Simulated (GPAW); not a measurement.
# Work function of SbI3 monolayer at several levels

Aim: the work function of both faces of SbI3 monolayer, and its spread over functionals and bases. Where a layer proves gapped, the work function hangs on where the smearing puts the Fermi level, and the band edges take its place.

Main program and level: GPAW 26.7.0; GPAW, PAW setups; layer in a repeated cell with vacuum, relaxation of atoms and in-plane cell, in the first sound run; inputs show where later runs differ.

### 1. Starting point

The cell holds 8 atoms: 6 I and 2 Sb. Its edges and angles: a = 6.907 Å, b = 6.907 Å, c = 19.149 Å, α = 90.0°, β = 90.0°, γ = 120.0°. Vacuum lies along c.

### 2. Relaxation

The atoms are relaxed first, since the surface dipole, and with it the work function, follows the positions of the outer layers.

run.py reads:

```python
import json
import numpy as np
from ase import Atoms
from ase.filters import FrechetCellFilter
from ase.optimize import BFGS
from gpaw import GPAW, PW

slab = Atoms(
    ['I', 'I', 'I', 'Sb', 'Sb', 'I', 'I', 'I'],
    positions=[
        [4.42032, 0.00000, 8.00000],
        [-2.21016, 3.82811, 8.00000],
        [1.24321, 2.15331, 8.00000],
        [-0.00000, 3.98761, 9.57474],
        [3.45338, 1.99381, 9.57474],
        [2.48643, 0.00000, 11.14948],
        [-1.24321, 2.15331, 11.14948],
        [2.21016, 3.82811, 11.14948]],
    cell=[[6.90675, 0.0, 0.0], [-3.45337, 5.98142, 0.0], [0.0, 0.0, 19.1495]],
    pbc=[True, True, True])

slab.calc = GPAW(mode=PW(600), xc='PBE', kpts={'size': (6, 6, 1), 'gamma': True},
                 occupations={'name': 'fermi-dirac', 'width': 0.05}, nbands='160%',
                 convergence={'density': 1e-05}, maxiter=200,
                 symmetry={'tolerance': 1e-3}, txt='slab.txt')
result = {}
# The in-plane cell is free; stress needs a cell that repeats along all three vectors
path = []
opt = BFGS(FrechetCellFilter(slab, mask=[1, 1, 0, 0, 0, 1]), maxstep=0.2)
opt.attach(lambda: path.append((slab.get_potential_energy(), slab.positions.tolist(), slab.get_forces().tolist())))
result['relaxed'] = bool(opt.run(fmax=0.02, steps=45))
result['path'] = path
result['cell'] = slab.cell.tolist()
print('in-plane lattice', slab.cell.cellpar().round(4)[[0, 1, 5]])
energy = slab.get_potential_energy()
fermi = slab.calc.get_fermi_level()
v = slab.calc.get_electrostatic_potential().mean((0, 1)) - fermi
n = slab.calc.get_pseudo_density().mean((0, 1))
L = slab.cell[2, 2]
z = np.arange(len(v)) * L / len(v)
low, high = slab.positions[:, 2].min(), slab.positions[:, 2].max()
below, above = np.interp([low - 5.8, high + 5.8], z, v)
slopes = [np.interp(x, z, np.gradient(v, z)) for x in (low - 5.8, high + 5.8)]
eps = np.array([[slab.calc.get_eigenvalues(k, s) for k in range(len(slab.calc.get_ibz_k_points()))]
                for s in range(slab.calc.get_number_of_spins())]) - fermi
top, bottom = eps[eps < 0].max(), eps[eps > 0].min()
dipole = slab.get_dipole_moment()[2]
print(f'energy {energy:.4f} eV, Fermi level {fermi:.4f} eV, dipole {dipole:.5f} e A')
print(f'potential 5.8 A off the faces, from the Fermi level: lower {below:.4f} eV, upper {above:.4f} eV')
print(f'slope of the potential there: lower {slopes[0]:.5f}, upper {slopes[1]:.5f} eV/A')
print(f'nearest levels on the mesh: {top:.4f} and {bottom:.4f} eV')
print('magnetic moment', round(slab.get_magnetic_moment(), 3))
result.update(energy=energy, fermi=fermi, dipole=dipole, below=below, above=above, slopes=slopes, edges=[top, bottom],
              z=z.tolist(), v=v.tolist(), n=n.tolist(), positions=slab.positions.tolist(),
              forces=slab.get_forces(apply_constraint=False).tolist(), moments=slab.get_magnetic_moments().tolist())
json.dump(result, open('result.json', 'w'))
```

On the command line:

```bash
> OMP_NUM_THREADS=1 OPENBLAS_NUM_THREADS=1 python run.py
```

The program printed:

```text
Step          Energy          fmax
BFGS:    0      -15.949078        3.889143
BFGS:    1      -17.381349        3.144117
BFGS:    2      -20.125296        1.148187
BFGS:    3      -20.453279        0.567001
BFGS:    4      -20.492229        0.356207
BFGS:    5      -20.498587        0.303572
BFGS:    6      -20.513810        0.211164
BFGS:    7      -20.543402        0.271453
BFGS:    8      -20.592574        0.290657
BFGS:    9      -20.645620        0.215432
BFGS:   10      -20.671865        0.086039
BFGS:   11      -20.675318        0.045173
BFGS:   12      -20.675696        0.043114
BFGS:   13      -20.675949        0.041580
BFGS:   14      -20.676481        0.038242
BFGS:   15      -20.677703        0.032448
BFGS:   16      -20.679400        0.036723
BFGS:   17      -20.680935        0.023341
BFGS:   18      -20.681396        0.006992
in-plane lattice [  7.6608   7.6608 120.    ]
energy -20.6814 eV, Fermi level -2.1855 eV, dipole -0.00018 e A
potential 5.8 A off the faces, from the Fermi level: lower 5.0973 eV, upper 5.0979 eV
slope of the potential there: lower -0.00018, upper -0.00010 eV/A
nearest levels on the mesh: -1.1671 and 1.0746 eV
magnetic moment 0.0
```

The job ended after 88 min (1 thread of Arm Neoverse V1, shared host; peak memory 1.3 GiB).

Numbers from this step:

- dipole along the normal: -1.83e-4 e·Å
- levels nearest the Fermi level on the mesh: -1.167, 1.075 eV from the Fermi level

Table of electrostatic potential energy of an electron (without an applied field's), less the Fermi level, planar mean by z:

| z (Å) | electrostatic potential energy of an electron (without an applied field's), less the Fermi level, planar mean (eV) |
| --- | --- |
| 0 | 5.10 |
| 1 | 5.10 |
| 2 | 5.10 |
| 3 | 5.10 |
| 4 | 5.10 |
| 5 | 5.08 |
| 6 | 4.86 |
| 7 | 0.679 |
| 8 | -10.3 |
| 9 | -1.65 |
| 10 | -3.00 |
| 11 | -7.53 |
| 12 | -1.47 |
| 13 | 4.72 |
| 14 | 5.08 |
| 15 | 5.10 |
| 16 | 5.10 |
| 17 | 5.10 |
| 18 | 5.10 |
| 19 | 5.10 |

The pseudo valence density, planar mean oscillates, so the rows of the table below give means over windows of 1.11 Å about each position, cut where the curve ends. Its maxima inside the range that stand out by 2 % of the span (Å: e/Å³): 7.4: 0.225, 8.4: 0.253, 9.6: 0.636, 10.8: 0.253, 11.8: 0.225. Its minima: 7.7: 0.120, 8.9: 0.200, 10.3: 0.200, 11.5: 0.120.

Pseudo valence density, planar mean against z; means over each step:

```csv
z (Å),"pseudo valence density, planar mean (e/Å³)"
3.88,3.4e-5
4.99,9.5e-4
6.10,0.0239
7.21,0.164
8.32,0.206
9.43,0.425
10.54,0.232
11.65,0.172
12.76,0.0512
13.87,0.00213
14.98,8.0e-5
16.09,3.0e-6
```

The relaxation lowered the energy of the cell by 4.73 eV (energies extrapolated to zero smearing; the optimiser's log prints free energies). The largest force left on a free atom is 0.0024 eV/Å.

### 3. The slab's potential

With the geometry fixed, the planar mean of the potential gives the vacuum level on each side.

This step: GPAW, PAW setups; slab in vacuum (GPAW 26.7.0).

The cell differs from the one that the last finished run ended in (c 19.149 → 19.581 Å).

run.py reads:

```python
import json
import numpy as np
from ase import Atoms
from gpaw import GPAW, PW

slab = Atoms(
    ['I', 'I', 'I', 'Sb', 'Sb', 'I', 'I', 'I'],
    positions=[
        [4.95158, -0.00000, 8.00000],
        [-2.47579, 4.28820, 8.00000],
        [1.35459, 2.34622, 8.00000],
        [-0.00000, 4.42294, 9.79033],
        [3.83039, 2.21148, 9.79033],
        [2.70918, -0.00000, 11.58066],
        [-1.35459, 2.34622, 11.58066],
        [2.47579, 4.28820, 11.58066]],
    cell=[[7.66077, -0.0, 0.0], [-3.83038, 6.63442, 0.0], [0.0, 0.0, 19.5807]],
    pbc=[True, True, False])

slab.calc = GPAW(mode=PW(400), xc='PBE', kpts={'size': (6, 6, 1), 'gamma': True},
                 occupations={'name': 'fermi-dirac', 'width': 0.05}, nbands='160%',
                 convergence={'density': 1e-05}, maxiter=200,
                 poissonsolver={'dipolelayer': 'xy'},
                 symmetry={'tolerance': 1e-3}, txt='slab.txt')
result = {}
energy = slab.get_potential_energy()
fermi = slab.calc.get_fermi_level()
v = slab.calc.get_electrostatic_potential().mean((0, 1)) - fermi
n = slab.calc.get_pseudo_density().mean((0, 1))
L = slab.cell[2, 2]
z = np.arange(len(v)) * L / len(v)
low, high = slab.positions[:, 2].min(), slab.positions[:, 2].max()
below, above = np.interp([low - 5.8, high + 5.8], z, v)
slopes = [np.interp(x, z, np.gradient(v, z)) for x in (low - 5.8, high + 5.8)]
eps = np.array([[slab.calc.get_eigenvalues(k, s) for k in range(len(slab.calc.get_ibz_k_points()))]
                for s in range(slab.calc.get_number_of_spins())]) - fermi
top, bottom = eps[eps < 0].max(), eps[eps > 0].min()
dipole = slab.get_dipole_moment()[2]
print(f'energy {energy:.4f} eV, Fermi level {fermi:.4f} eV, dipole {dipole:.5f} e A')
print(f'potential 5.8 A off the faces, from the Fermi level: lower {below:.4f} eV, upper {above:.4f} eV')
print(f'slope of the potential there: lower {slopes[0]:.5f}, upper {slopes[1]:.5f} eV/A')
print(f'nearest levels on the mesh: {top:.4f} and {bottom:.4f} eV')
print('magnetic moment', round(slab.get_magnetic_moment(), 3))
result.update(energy=energy, fermi=fermi, dipole=dipole, below=below, above=above, slopes=slopes, edges=[top, bottom],
              z=z.tolist(), v=v.tolist(), n=n.tolist(), positions=slab.positions.tolist(),
              forces=slab.get_forces(apply_constraint=False).tolist(), moments=slab.get_magnetic_moments().tolist())
json.dump(result, open('result.json', 'w'))
```

The program printed:

```text
energy -20.4252 eV, Fermi level -2.2429 eV, dipole -0.00089 e A
potential 5.8 A off the faces, from the Fermi level: lower 5.0886 eV, upper 5.0938 eV
slope of the potential there: lower -0.00007, upper 0.00007 eV/A
nearest levels on the mesh: -1.1741 and 1.0685 eV
magnetic moment 0.0
```

Elapsed: 2.9 min, on 1 thread; peak memory 0.51 GiB.

This step gave:

- dipole along the normal: -8.92e-4 e·Å
- levels nearest the Fermi level on the mesh: -1.174, 1.069 eV from the Fermi level
- upper work function: 5.094 eV
- lower work function: 5.089 eV
- upper ionisation energy: 6.268 eV

Electrostatic potential energy of an electron (without an applied field's), less the Fermi level, planar mean against z:

z (Å), electrostatic potential energy of an electron (without an applied field's), less the Fermi level, planar mean (eV) and a bar from the least value:
```
      0.0        5.1 ##############################
      0.5        5.1 ##############################
      1.0        5.1 ##############################
      1.5        5.1 ##############################
      2.0        5.1 ##############################
      2.5        5.1 ##############################
      3.0        5.1 ##############################
      3.5        5.1 ##############################
      4.0        5.1 ##############################
      4.5        5.1 ##############################
      5.0        5.1 ##############################
      5.5        5.1 ##############################
      6.0        5.0 ##############################
      6.5        4.5 #############################
      7.0        2.7 ##########################
      7.5       -4.0 ##############
      8.0      -12.0 
      8.5       -5.0 ############
      9.0       -0.7 ####################
      9.5       -4.4 #############
     10.0       -5.2 ############
     10.5       -0.9 ####################
     11.0       -3.7 ###############
     11.5      -11.8 
     12.0       -5.7 ###########
     12.5        2.0 #########################
     13.0        4.4 #############################
     13.5        4.9 ##############################
     14.0        5.1 ##############################
     14.5        5.1 ##############################
     15.0        5.1 ##############################
     15.5        5.1 ##############################
     16.0        5.1 ##############################
     16.5        5.1 ##############################
     17.0        5.1 ##############################
     17.5        5.1 ##############################
     18.0        5.1 ##############################
     18.5        5.1 ##############################
     19.0        5.1 ##############################
```

The pseudo valence density, planar mean oscillates, so the rows of the table below give means over windows of 1.12 Å about each position, cut where the curve ends. Its maxima inside the range that stand out by 2 % of the span (Å: e/Å³): 7.5: 0.227, 8.6: 0.255, 9.8: 0.636, 11.0: 0.255, 12.0: 0.227. Its minima: 8.0: 0.112, 9.0: 0.200, 10.6: 0.200, 11.6: 0.112.

Pseudo valence density, planar mean against z; means over each step:

| z (Å) | pseudo valence density, planar mean (e/Å³) |
| --- | --- |
| 3.92 | 2.0e-5 |
| 5.04 | 5.9e-4 |
| 6.16 | 0.0154 |
| 7.28 | 0.153 |
| 8.40 | 0.197 |
| 9.52 | 0.402 |
| 10.64 | 0.251 |
| 11.76 | 0.177 |
| 12.88 | 0.0660 |
| 14.00 | 0.00285 |
| 15.12 | 1.0e-4 |
| 16.24 | 3.8e-6 |

The layer is gapped, so the Fermi level lies somewhere inside the gap, set by smearing and numerics, and these work functions are no property of the material; the band edges below the vacuum level are. The potential is flat to 6.8e-5 eV/Å where it is read, so the vacuum is wide enough.

### 4. Self-consistent run: xc = "vdW-DF2"

The same geometry under vdW-DF2, to see how far the functional moves the levels against the vacuum (the van der Waals functionals take revPBE setups).

run.py, as its differences from that of step 3:

```diff
@@ -19,3 +19,3 @@
 
-slab.calc = GPAW(mode=PW(400), xc='PBE', kpts={'size': (6, 6, 1), 'gamma': True},
+slab.calc = GPAW(mode=PW(400), xc='vdW-DF2', kpts={'size': (6, 6, 1), 'gamma': True},
                  occupations={'name': 'fermi-dirac', 'width': 0.05}, nbands='160%',
```

The program printed:

```text
energy -853.3295 eV, Fermi level -2.4692 eV, dipole -0.00089 e A
potential 5.8 A off the faces, from the Fermi level: lower 5.4142 eV, upper 5.4194 eV
slope of the potential there: lower -0.00010, upper 0.00010 eV/A
nearest levels on the mesh: -1.1780 and 1.0477 eV
magnetic moment 0.0
```

The job ended after 3.5 min (1 thread; peak memory 1.1 GiB).

Numbers from this step:

* levels nearest the Fermi level on the mesh: -1.178, 1.048 eV from the Fermi level
* upper work function: 5.419 eV
* lower work function: 5.414 eV
* upper ionisation energy: 6.597 eV

Table of electrostatic potential energy of an electron (without an applied field's), less the Fermi level, planar mean by z:

```csv
z (Å),"electrostatic potential energy of an electron (without an applied field's), less the Fermi level, planar mean (eV)"
0.0,5.42
0.5,5.41
1.0,5.41
1.5,5.41
2.0,5.41
2.5,5.41
3.0,5.41
3.5,5.41
4.0,5.41
4.5,5.41
5.0,5.40
5.5,5.38
6.0,5.26
6.5,4.78
7.0,2.83
7.5,-3.91
8.0,-12.0
8.5,-5.01
9.0,-0.791
9.5,-4.50
10.0,-5.29
10.5,-0.944
11.0,-3.68
11.5,-11.8
12.0,-5.62
12.5,2.19
13.0,4.62
13.5,5.23
14.0,5.37
14.5,5.41
15.0,5.42
15.5,5.42
16.0,5.42
16.5,5.42
17.0,5.42
17.5,5.42
18.0,5.42
18.5,5.42
19.0,5.42
```

The pseudo valence density, planar mean oscillates, so the rows of the table below give means over windows of 1.12 Å about each position, cut where the curve ends. Its maxima inside the range that stand out by 2 % of the span (Å: e/Å³): 7.5: 0.227, 8.6: 0.255, 9.8: 0.635, 11.0: 0.255, 12.0: 0.227. Its minima: 8.0: 0.112, 9.0: 0.199, 10.6: 0.199, 11.6: 0.112.

The pseudo valence density, planar mean by z; means over each step:

| z (Å) | pseudo valence density, planar mean (e/Å³) |
| --- | --- |
| 3.92 | 2.8e-5 |
| 5.04 | 7.0e-4 |
| 6.16 | 0.0161 |
| 7.28 | 0.153 |
| 8.40 | 0.197 |
| 9.52 | 0.402 |
| 10.64 | 0.250 |
| 11.76 | 0.177 |
| 12.88 | 0.0664 |
| 14.00 | 0.00320 |
| 15.12 | 1.3e-4 |
| 16.24 | 6.4e-6 |

Force by atom:

| atom | x (eV/Å) | y (eV/Å) | z (eV/Å) | size |
| --- | --- | --- | --- | --- |
| I1 | 0.366 | 0.000 | -0.495 | 0.616 |
| I2 | -0.183 | 0.317 | -0.495 | 0.616 |
| I3 | -0.183 | -0.317 | -0.495 | 0.616 |
| Sb4 | 0.000 | 0.000 | 0.000 | 0.000 |
| Sb5 | 0.000 | 0.000 | 0.000 | 0.000 |
| I6 | -0.366 | 0.000 | 0.495 | 0.616 |
| I7 | 0.183 | -0.317 | 0.495 | 0.616 |
| I8 | 0.183 | 0.317 | 0.495 | 0.616 |

The highest filled level lies 1.18 eV under the Fermi level, so the ionisation energy from the upper face is 5.419 + 1.18 = 6.597 eV, against 6.268 eV in the base run.

### 5. Self-consistent run: xc = "RPBE"

The same geometry under RPBE, to see how far the functional moves the levels against the vacuum.

run.py, as its differences from that of step 4:

```diff
@@ -19,3 +19,3 @@
 
-slab.calc = GPAW(mode=PW(400), xc='vdW-DF2', kpts={'size': (6, 6, 1), 'gamma': True},
+slab.calc = GPAW(mode=PW(400), xc='RPBE', kpts={'size': (6, 6, 1), 'gamma': True},
                  occupations={'name': 'fermi-dirac', 'width': 0.05}, nbands='160%',
```

The program printed:

```text
energy -18.5740 eV, Fermi level -2.1039 eV, dipole -0.00089 e A
potential 5.8 A off the faces, from the Fermi level: lower 4.9567 eV, upper 4.9619 eV
slope of the potential there: lower -0.00007, upper 0.00007 eV/A
nearest levels on the mesh: -1.2219 and 1.0644 eV
magnetic moment 0.0
```

Run time: 2.9 min. Hardware: 1 thread; peak memory 0.51 GiB.

This step gave:

- levels nearest the Fermi level on the mesh: -1.222, 1.064 eV from the Fermi level
- upper work function: 4.962 eV
- lower work function: 4.957 eV
- upper ionisation energy: 6.184 eV

Table of electrostatic potential energy of an electron (without an applied field's), less the Fermi level, planar mean by z:

```csv
z (Å),"electrostatic potential energy of an electron (without an applied field's), less the Fermi level, planar mean (eV)"
0.0,4.96
0.5,4.96
1.0,4.96
1.5,4.96
2.0,4.96
2.5,4.96
3.0,4.96
3.5,4.96
4.0,4.96
4.5,4.95
5.0,4.95
5.5,4.93
6.0,4.82
6.5,4.39
7.0,2.52
7.5,-4.14
8.0,-12.2
8.5,-5.14
9.0,-0.905
9.5,-4.61
10.0,-5.40
10.5,-1.06
11.0,-3.81
11.5,-12.0
12.0,-5.84
12.5,1.90
13.0,4.24
13.5,4.79
14.0,4.92
14.5,4.95
15.0,4.96
15.5,4.96
16.0,4.96
16.5,4.96
17.0,4.96
17.5,4.96
18.0,4.96
18.5,4.96
19.0,4.96
```

The highest filled level lies 1.22 eV under the Fermi level, so the ionisation energy from the upper face is 4.962 + 1.22 = 6.184 eV, against 6.268 eV in the base run.

### 6. Self-consistent run: xc = "LDA"

The same geometry under LDA, to see how far the functional moves the levels against the vacuum.

run.py, as its differences from that of step 5:

```diff
@@ -19,3 +19,3 @@
 
-slab.calc = GPAW(mode=PW(400), xc='RPBE', kpts={'size': (6, 6, 1), 'gamma': True},
+slab.calc = GPAW(mode=PW(400), xc='LDA', kpts={'size': (6, 6, 1), 'gamma': True},
                  occupations={'name': 'fermi-dirac', 'width': 0.05}, nbands='160%',
```

The program printed:

```text
energy -23.8235 eV, Fermi level -2.5530 eV, dipole -0.00089 e A
potential 5.8 A off the faces, from the Fermi level: lower 5.3808 eV, upper 5.3861 eV
slope of the potential there: lower -0.00007, upper 0.00007 eV/A
nearest levels on the mesh: -1.1288 and 1.0387 eV
magnetic moment 0.0
```

It took 2.7 min on 1 thread; peak memory 0.5 GiB.

This step gave:

```yaml
levels_nearest_the_fermi_level_on_the_mesh: -1.129, 1.039 eV from the Fermi level
upper_work_function: 5.386 eV
lower_work_function: 5.381 eV
upper_ionisation_energy: 6.515 eV
```

Table of electrostatic potential energy of an electron (without an applied field's), less the Fermi level, planar mean by z:

| z (Å) | electrostatic potential energy of an electron (without an applied field's), less the Fermi level, planar mean (eV) |
| --- | --- |
| 0.0 | 5.38 |
| 0.5 | 5.38 |
| 1.0 | 5.38 |
| 1.5 | 5.38 |
| 2.0 | 5.38 |
| 2.5 | 5.38 |
| 3.0 | 5.38 |
| 3.5 | 5.38 |
| 4.0 | 5.38 |
| 4.5 | 5.38 |
| 5.0 | 5.37 |
| 5.5 | 5.35 |
| 6.0 | 5.26 |
| 6.5 | 4.82 |
| 7.0 | 2.96 |
| 7.5 | -3.68 |
| 8.0 | -11.7 |
| 8.5 | -4.64 |
| 9.0 | -0.363 |
| 9.5 | -4.04 |
| 10.0 | -4.83 |
| 10.5 | -0.510 |
| 11.0 | -3.29 |
| 11.5 | -11.5 |
| 12.0 | -5.37 |
| 12.5 | 2.34 |
| 13.0 | 4.67 |
| 13.5 | 5.23 |
| 14.0 | 5.35 |
| 14.5 | 5.38 |
| 15.0 | 5.38 |
| 15.5 | 5.39 |
| 16.0 | 5.39 |
| 16.5 | 5.39 |
| 17.0 | 5.39 |
| 17.5 | 5.39 |
| 18.0 | 5.39 |
| 18.5 | 5.39 |
| 19.0 | 5.39 |

The highest filled level lies 1.13 eV under the Fermi level, so the ionisation energy from the upper face is 5.386 + 1.13 = 6.515 eV, against 6.268 eV in the base run.

### 7. OptPBE vdW: xc = "optPBE-vdW"

The same geometry under optPBE-vdW, to see how far the functional moves the levels against the vacuum (the van der Waals functionals take revPBE setups).

run.py, as its differences from that of step 6:

```diff
@@ -19,3 +19,3 @@
 
-slab.calc = GPAW(mode=PW(400), xc='LDA', kpts={'size': (6, 6, 1), 'gamma': True},
+slab.calc = GPAW(mode=PW(400), xc='optPBE-vdW', kpts={'size': (6, 6, 1), 'gamma': True},
                  occupations={'name': 'fermi-dirac', 'width': 0.05}, nbands='160%',
```

The program printed:

```text
energy -140.9917 eV, Fermi level -2.3881 eV, dipole -0.00089 e A
potential 5.8 A off the faces, from the Fermi level: lower 5.2809 eV, upper 5.2861 eV
slope of the potential there: lower -0.00007, upper 0.00007 eV/A
nearest levels on the mesh: -1.1782 and 1.0810 eV
magnetic moment 0.0
```

It took 3.1 min on 1 thread; peak memory 1.1 GiB.

Numbers from this step:

```yaml
dipole_along_the_normal: -8.91e-4 e·Å
levels_nearest_the_fermi_level_on_the_mesh: -1.178, 1.081 eV from the Fermi level
upper_work_function: 5.286 eV
lower_work_function: 5.281 eV
upper_ionisation_energy: 6.464 eV
```

The highest filled level lies 1.18 eV under the Fermi level, so the ionisation energy from the upper face is 5.286 + 1.18 = 6.464 eV, against 6.268 eV in the base run.

(Part 1 of 2 ends here.)

[Logs are printed without paths, hosts, clocks, repeated set-up lines and the standing remarks that a program may print on its own settings, such as how far it seeks lower states.]

[Hosts, paths, dates, database ids (printed as entryN), source tags and the programs' standing remarks are cut or masked in the printed files.]
